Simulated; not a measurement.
# Ge chain started as a strip of triangles: period, moment and channels by functional, part 3 of 4

Aim: how far do the period, the moment and the conductance of the Ge chain started as a strip of triangles depend on the functional, the datasets and spin-orbit coupling, and at what cost?

DFT PBE, plane waves, PAW; relaxation of a chain's period (the session's first sound run).

So far, conductance of the lead as this run defines it (G₀): step 3 (bands of the perfect wire, level PBE, k-mesh 1×1×30) 3.98; step 5 (RPBE, another cell) 3.94.

## (6) The relaxed wire

This step: DFT PBEsol, plane waves, PAW; relaxation of a chain's period.

The relaxation is repeated under another functional. PBEsol weakens PBE's gradient terms and usually lands between LDA and PBE.

Contents of input.yaml:

```yaml
crystal:
  lattice:
    - [9.0, 0.0, 0.0]
    - [0.0, 7.5, 0.0]
    - [0.0, 0.0, 2.3484]
  atoms:
    - { symbol: Ge, position: [0.388533333, 0.5, 0.0], spin: 0.3 }
    - { symbol: Ge, position: [0.611466667, 0.5, 0.5], spin: 0.3 }
magnetization:
  spin_polarized: true
kpoints:
  mp_grid: { grid: [1, 1, 35] }
scf:
  occupations: { method: fermi_dirac, width: 0.05 }
hamiltonian:
  xc: pbesol
relax:
  cell: { fix: [a, b, alpha, beta, gamma] }
  max_steps: 60
```

Launch:

```console
$ dft run input.yaml --threads 4 --pin off --max-ram 8192MiB --backend cpu --events-out ev --progress --plain --runs-dir out
```

Numbers of over 12 decimals in the logs are rounded to 6 here.

Log:

```text
[...]
Crystal: 2 atoms, lattice volume = 158.517 Å³
Basis set: ecut = 420 eV, 3069 PW (Γ), exchange–correlation on 128×108×32 points (8 copies of the dense FFT grid, shifted against one another)
Bands: 19, of which v1, the nominal top of the filled ones, is band 14 counted from 1 (13 counted from 0)
Symmetry: 8 space group operations
[...]
0.000000       0.190702       0.000000
       -0.000000       0.000000      -0.000643
  P = ⅓ Tr σ = -0.0389 GPa (-0.389 kbar)
--- Relaxed structure (8 steps of the walk, 8 accepted, 2 SCFs on fresh bases) ---
[...]
cell:  # Å, volume = 178.9321 Å³
    - [9.0, 0, 0]
    - [0, 7.5, 0]
    - [0, 0, 2.650846]
  atoms:
    - { symbol: Ge, position: [0.377114, 0.5, 0] }
    - { symbol: Ge, position: [0.622886, 0.5, 0.5] }
[key lines of the parts left out:]
SCF converged after 13 iterations
Magnetization: -0.0000 μB (14.0000 up, 14.0000 down)
Free energy (F): -8504.977513 eV
Fermi energy:    -1.183495 eV
```

Elapsed: 22 s, on 4 threads of Arm Neoverse V1, shared host; peak memory 0.52 GiB; 79 s of CPU time.

Relaxation path:

```csv
step,energy less that of the first step (eV),largest force component (eV/Å),pressure (GPa),volume (Å³)
1,0.0000,3.4608,5.74,158.52
2,-0.6755,0.9558,2.06,166.24
3,-0.8205,0.3074,0.79,172.25
4,-0.8556,0.0761,0.02,177.02
5,-0.8582,0.0116,-0.07,178.59
6,-0.8582,0.0032,-0.05,178.50
7*,-0.8636,0.0035,0.01,178.50
8,-0.8638,0.0110,-0.04,179.00
9,-0.8638,0.0015,-0.04,178.93
10*,-0.8638,0.0015,-0.04,178.93
```

Relaxation steps marked * repeat the geometry before them on a plane-wave basis chosen anew for their cell, so energy and pressure can jump there.

The run keeps the 8 symmetry operations that it works with, so distortions that break them were not tested.

```csv
cell as run,before,after,change
c (Å),2.348,2.651,+12.9 %
```

The atoms that moved most (Å, along periodic axes as changes of fractional coordinates times the final cell, across vacuum about the mean position):

```csv
atom,dx,dy,dz,length
Ge1,-0.103,0.000,0.000,0.103
Ge2,0.103,0.000,0.000,0.103
```

The relaxed structure:

```
Ge
1.0
     9.00000    0.00000    0.00000
     0.00000    7.50000    0.00000
     0.00000    0.00000    2.65085
Ge
2
Direct
  0.37711 0.50000 0.00000
  0.62289 0.50000 0.50000
```

The cell's length comes to 2.651 Å, -1.3 % against the first run, with no moment. That is +13 % against the start, more than a small adjustment.

The cell grew by 12.9 % in its periodic edges. From the first step to the last the energy fell by 0.864 eV, across changes of basis, and the largest move was 0.10 Å (Ge1 and 1 other atom alike).

## (7) Bands of the perfect wire, level PBEsol, k-mesh 1×1×31

This step: DFT PBEsol, plane waves, PAW; channels and complex bands of a perfect chain.

The channels are counted again under PBEsol, at the period that it gave.

Contents of input.yaml:

```yaml
crystal:
  lattice:
    - [9.0, 0.0, 0.0]
    - [0.0, 7.5, 0.0]
    - [0.0, 0.0, 2.6508461782]
  atoms:
    - { symbol: Ge, position: [0.377114223, 0.5, 0.0] }
    - { symbol: Ge, position: [0.622885777, 0.5, 0.5] }
kpoints:
  mp_grid: { grid: [1, 1, 31] }
  band_path: { path: ["Γ", Z], npoints: 60 }
scf:
  occupations: { method: fermi_dirac, width: 0.05 }
hamiltonian:
  xc: pbesol
output:
  transmission:
    e_range: [-2, 2]
    de: 0.035
    kmesh: [1, 1]
    reduced_basis: true
    leads: [[0, 0]]
  dos: { projected: true, e_range: [-6, 4] }
```

Log:

```text
[...]
Crystal: 2 atoms, lattice volume = 178.932 Å³
Basis set: ecut = 420 eV, 3543 PW (Γ)
Bands: 18, of which v1, the nominal top of the filled ones, is band 14 counted from 1 (13 counted from 0)
Symmetry: 8 space group operations
[...]
k-points: 16 of 31
[...]
k-point 15: bands = [... 10 lower, -7.5886, -6.9274, -3.7519, -3.1306, 0.9912, 1.4047, 1.8617, 2.4471]
--- Transmission ---
  basis      : 595 plane waves across, 4 finite elements along
  points     : 1, standing for a mesh of 1 x 1
[...]
crystal 0  : Ge2, at the sites [0, 0], period 2.6508 Å: whole cells are its period
[...]
filled         : 32.1 meV under the level at which it is neutral
    channels       : 4.000000e0 a spin
[...]
[key lines of the parts left out:]
SCF converged after 7 iterations
Free energy (F): -8504.978417 eV
Fermi energy:    -1.200489 eV
```

Run time: 36 s. Hardware: 4 threads; peak memory 0.74 GiB; 2.2 min of CPU time.

At the computed energy nearest the Fermi level there are 4 channels a spin, and the thermal average gives 4.00 G₀.

## (8) Relaxing the period

This step: DFT LDA, plane waves, PAW; relaxation of a chain's period.

The relaxation is repeated under another functional. LDA has no gradient terms and tends to overbind, so it marks the short end of the likely bond lengths.

Contents of input.yaml:

```yaml
crystal:
  lattice:
    - [9.0, 0.0, 0.0]
    - [0.0, 7.5, 0.0]
    - [0.0, 0.0, 2.3484]
  atoms:
    - { symbol: Ge, position: [0.388533333, 0.5, 0.0], spin: 0.3 }
    - { symbol: Ge, position: [0.611466667, 0.5, 0.5], spin: 0.3 }
magnetization:
  spin_polarized: true
kpoints:
  mp_grid: { grid: [1, 1, 35] }
scf:
  occupations: { method: fermi_dirac, width: 0.05 }
hamiltonian:
  xc: lda
relax:
  cell: { fix: [a, b, alpha, beta, gamma] }
  max_steps: 60
```

Log:

```text
[...]
Crystal: 2 atoms, lattice volume = 158.517 Å³
Basis set: ecut = 420 eV, 3069 PW (Γ)
Bands: 19, of which v1, the nominal top of the filled ones, is band 14 counted from 1 (13 counted from 0)
Symmetry: 8 space group operations
[...]
k-points: 18 of 35
[...]
Starting moments: Σ|m| = 0.6 μB on 2 of 2 sites
[...]
-0.000000       0.192412      -0.000000
        0.000000      -0.000000       0.004304
  P = ⅓ Tr σ = -0.0435 GPa (-0.435 kbar)
--- Relaxed structure (8 steps of the walk, 8 accepted, 2 SCFs on fresh bases) ---
[...]
cell:  # Å, volume = 177.3343 Å³
    - [9.0, 0, 0]
    - [0, 7.5, 0]
    - [0, 0, 2.627175]
  atoms:
    - { symbol: Ge, position: [0.378196, 0.5, 0] }
    - { symbol: Ge, position: [0.621804, 0.5, 0.5] }
[key lines of the parts left out:]
SCF converged after 7 iterations
Magnetization: -0.0000 μB (14.0000 up, 14.0000 down)
Free energy (F): -8429.224567 eV
Fermi energy:    -1.315649 eV
```

Run time: 18 s. Hardware: 4 threads; peak memory 0.47 GiB; 66 s of CPU time.

Step by step:

```csv
step,energy less that of the first step (eV),largest force component (eV/Å),pressure (GPa),volume (Å³)
1,0.0000,3.1993,5.27,158.52
2,-0.5788,0.8929,1.79,165.95
3,-0.6901,0.2809,0.71,171.02
4,-0.7190,0.0914,-0.01,175.53
5,-0.7213,0.0790,-0.11,176.82
6,-0.7217,0.0074,-0.09,177.24
7,-0.7218,0.0019,-0.05,177.00
8*,-0.7257,0.0016,-0.01,177.00
9,-0.7258,0.0001,-0.04,177.33
10*,-0.7258,0.0001,-0.04,177.33
```

Relaxation steps marked * repeat the geometry before them on a plane-wave basis chosen anew for their cell, so energy and pressure can jump there.

The run keeps the 8 symmetry operations that it works with, so distortions that break them were not tested.

```csv
cell as run,before,after,change
c (Å),2.348,2.627,+11.9 %
```

The atoms that moved most (Å, along periodic axes as changes of fractional coordinates times the final cell, across vacuum about the mean position):

```csv
atom,dx,dy,dz,length
Ge1,-0.093,0.000,0.000,0.093
Ge2,0.093,0.000,0.000,0.093
```

Final coordinates:

```cif
data_structure
_symmetry_space_group_name_H-M 'P 1'
_symmetry_Int_Tables_number 1
_cell_length_a 9.0000
_cell_length_b 7.5000
_cell_length_c 2.6272
_cell_angle_alpha 90.000
_cell_angle_beta 90.000
_cell_angle_gamma 90.000
_cell_volume 177.33
loop_
_atom_site_label
_atom_site_type_symbol
_atom_site_fract_x
_atom_site_fract_y
_atom_site_fract_z
_atom_site_occupancy
Ge1 Ge 0.37820 0.50000 0.00000 1
Ge2 Ge 0.62180 0.50000 0.50000 1
```

The cell's length comes to 2.627 Å, -2.2 % against the first run, with no moment.

The cell grew by 11.9 % in its periodic edges. First to last step the energy falls by 0.726 eV, across changes of basis; the largest move, 0.09 Å, is that of Ge1 and 1 other atom alike.

## (9) Bands of the perfect wire, level LDA, k-mesh 1×1×31

This step: DFT LDA, plane waves, PAW; channels and complex bands of a perfect chain.

The channels are counted again under LDA, at the period that it gave.

Contents of input.yaml:

```yaml
crystal:
  lattice:
    - [9.0, 0.0, 0.0]
    - [0.0, 7.5, 0.0]
    - [0.0, 0.0, 2.6271752179]
  atoms:
    - { symbol: Ge, position: [0.378196212, 0.5, 0.0] }
    - { symbol: Ge, position: [0.621803788, 0.5, 0.5] }
kpoints:
  mp_grid: { grid: [1, 1, 31] }
  band_path: { path: ["Γ", Z], npoints: 60 }
scf:
  occupations: { method: fermi_dirac, width: 0.05 }
hamiltonian:
  xc: lda
output:
  transmission:
    e_range: [-2, 2]
    de: 0.035
    kmesh: [1, 1]
    reduced_basis: true
    leads: [[0, 0]]
  dos: { projected: true, e_range: [-6, 4] }
```

Log:

```text
[...]
Crystal: 2 atoms, lattice volume = 177.334 Å³
Basis set: ecut = 420 eV, 3491 PW (Γ)
Bands: 18, of which v1, the nominal top of the filled ones, is band 14 counted from 1 (13 counted from 0)
Symmetry: 8 space group operations
[...]
k-points: 16 of 31
[...]
k-point 15: bands = [... 10 lower, -7.7984, -7.1210, -3.9065, -3.2696, 0.8735, 1.2947, 1.7776, 2.3747]
--- Transmission ---
  basis      : 595 plane waves across, 4 finite elements along
  points     : 1, standing for a mesh of 1 x 1
[...]
crystal 0  : Ge2, at the sites [0, 0], period 2.6272 Å: whole cells are its period
[...]
filled         : 22.7 meV under the level at which it is neutral
    channels       : 4.000000e0 a spin
[...]
[key lines of the parts left out:]
SCF converged after 7 iterations
Free energy (F): -8429.226663 eV
Fermi energy:    -1.315773 eV
```

It took 35 s on 4 threads; peak memory 0.75 GiB.

Open channels of the lead, one spin against energy, zero at the Fermi level:

```csv
energy (eV),"open channels of the lead, one spin"
-2.000,4
-1.790,4
-1.615,4
-1.405,4
-1.195,4
-0.985,4
-0.810,4
-0.600,4
-0.390,4
-0.215,4
-0.005,4
0.205,4
0.415,2
0.590,3
0.800,3
1.010,3
1.185,3
1.395,3
1.605,3
1.815,5
```

At the computed energy nearest the Fermi level there are 4 channels a spin, and the thermal average gives 4.00 G₀.

## (10) The series together

Times are for 4 threads of Arm Neoverse V1, shared host. Results by setting:

```csv
no.,level,conductance of the lead as this run defines it (G₀),time,memory (GiB)
1,PBE,3.978,36 s,0.77
2,RPBE,3.942,38 s,0.79
3,PBEsol,3.999,36 s,0.74
4,LDA,4.000,35 s,0.75
```

The runs together. The open channels of the lead by energy, zero at the Fermi level:

```csv
energy (eV),PBE,RPBE,PBEsol,LDA
-2.0000,4,3,4,4
-1.7550,4,4,4,4
-1.5100,4,4,4,4
-1.2650,4,4,4,4
-0.9850,4,4,4,4
-0.7400,4,4,4,4
-0.4950,4,4,4,4
-0.2500,4,4,4,4
-0.0050,4,4,4,4
0.2400,2,2,2,2
0.4850,2,2,2,2
0.7650,3,3,3,3
1.0100,3,3,3,3
1.2550,3,3,3,3
1.5000,3,3,3,3
1.7450,5,5,5,5
```

## (11) Relaxing the period, cutoff 1061.24 eV

This step: DFT PBE, plane waves, norm-conserving; relaxation of a chain's period.

The same functional on other atomic datasets tests how far the result hangs on the treatment of the cores. Against the first PBE run of this kind, the cutoff is 1061.24 eV against 420.

Contents of input.yaml:

```yaml
crystal:
  lattice:
    - [9.0, 0.0, 0.0]
    - [0.0, 7.5, 0.0]
    - [0.0, 0.0, 2.3484]
  atoms:
    - { symbol: Ge, position: [0.388533333, 0.5, 0.0], spin: 0.3 }
    - { symbol: Ge, position: [0.611466667, 0.5, 0.5], spin: 0.3 }
magnetization:
  spin_polarized: true
kpoints:
  mp_grid: { grid: [1, 1, 35] }
scf:
  occupations: { method: fermi_dirac, width: 0.05 }
hamiltonian:
  xc: pbe
  pseudopotentials: { kind: nc, accuracy: standard }
relax:
  cell: { fix: [a, b, alpha, beta, gamma] }
  max_steps: 60
```

Log:

```text
[...]
Crystal: 2 atoms, lattice volume = 158.517 Å³
Basis set: ecut = 1061.244064 eV, 12433 PW (Γ), exchange–correlation on 192×160×50 points (8 copies of the dense FFT grid, shifted against one another)
Bands: 19, of which v1, the nominal top of the filled ones, is band 14 counted from 1 (13 counted from 0)
Symmetry: 8 space group operations
[...]
0.000000       0.203370       0.000000
       -0.000000       0.000000       0.041025
  P = ⅓ Tr σ = -0.0219 GPa (-0.219 kbar)
--- Relaxed structure (11 steps of the walk, 10 accepted, 2 SCFs on fresh bases) ---
[...]
cell:  # Å, volume = 181.3415 Å³
    - [9.0, 0, 0]
    - [0, 7.5, 0]
    - [0, 0, 2.686541]
  atoms:
    - { symbol: Ge, position: [0.375535, 0.500000, 0] }
    - { symbol: Ge, position: [0.624465, 0.500000, 0.5] }
[key lines of the parts left out:]
SCF converged after 5 iterations
Magnetization: -0.0000 μB (14.0000 up, 14.0000 down)
Free energy (F): -4859.361071 eV
Fermi energy:    -0.945452 eV
```

Wall time 84 s (4 threads); peak memory 0.98 GiB; 5.4 min of CPU time.

The cell's length comes to 2.687 Å, +0.0 % against the first run, with no moment. That is +14 % against the start, more than a small adjustment.

## (12) The relaxed wire

This step: DFT PBE, plane waves, PAW; relaxation of a chain's period.

No moment formed, so a run without spin should agree; this checks it and saves time.

input.yaml, the sections that differ from step 11:

```yaml
crystal:
  lattice:
    - [9.0, 0.0, 0.0]
    - [0.0, 7.5, 0.0]
    - [0.0, 0.0, 2.3484]
  atoms:
    - { symbol: Ge, position: [0.388533333, 0.5, 0.0] }
    - { symbol: Ge, position: [0.611466667, 0.5, 0.5] }
hamiltonian:
  xc: pbe
# kpoints, scf, relax: as in step 11
# magnetization: removed
```

Log:

```text
[...]
Crystal: 2 atoms, lattice volume = 158.517 Å³
Basis set: ecut = 420 eV, 3069 PW (Γ), exchange–correlation on 128×108×32 points (8 copies of the dense FFT grid, shifted against one another)
Bands: 18, of which v1, the nominal top of the filled ones, is band 14 counted from 1 (13 counted from 0)
Symmetry: 8 space group operations
[...]
k-points: 18 of 35
[...]
-0.321891      -0.000000      -0.000000
       -0.000000       0.203156       0.000000
       -0.000000       0.000000       0.019532
  P = ⅓ Tr σ = -0.0331 GPa (-0.331 kbar)
--- Relaxed structure (8 steps of the walk, 7 accepted, 2 SCFs on fresh bases) ---
[...]
cell:  # Å, volume = 181.3276 Å³
    - [9.0, 0, 0]
    - [0, 7.5, 0]
    - [0, 0, 2.686334]
  atoms:
    - { symbol: Ge, position: [0.375655, 0.5, 0] }
    - { symbol: Ge, position: [0.624345, 0.5, 0.5] }
[key lines of the parts left out:]
SCF converged after 8 iterations
Free energy (F): -8588.219037 eV
Fermi energy:    -1.191856 eV
```

The job ended after 9.7 s (4 threads; peak memory 0.45 GiB; 35 s of CPU time).

The cell's length comes to 2.686 Å, +0.0 % against the first run, with spin left out. That is +14 % against the start, more than a small adjustment.

## (13) The series together

Times are for 4 threads of Arm Neoverse V1, shared host. The runs compared:

```csv
no.,level,cell length along the wire (Å),time,memory (GiB)
1,PBE,2.686,21 s,0.52
2,RPBE,2.711,23 s,0.51
3,PBEsol,2.651,22 s,0.52
4,LDA,2.627,18 s,0.47
5,"PBE, NC files",2.687,84 s,0.98
6,"PBE, no spin",2.686,9.7 s,0.45
```

(Continued in part 4 of 4.)

[Logs are printed without paths, hosts, clocks, repeated set-up lines and the standing remarks that a program may print on its own settings, such as how far it seeks lower states.]

[Hosts, paths, dates, database ids (printed as entryN), source tags and the programs' standing remarks are cut or masked in the printed files.]
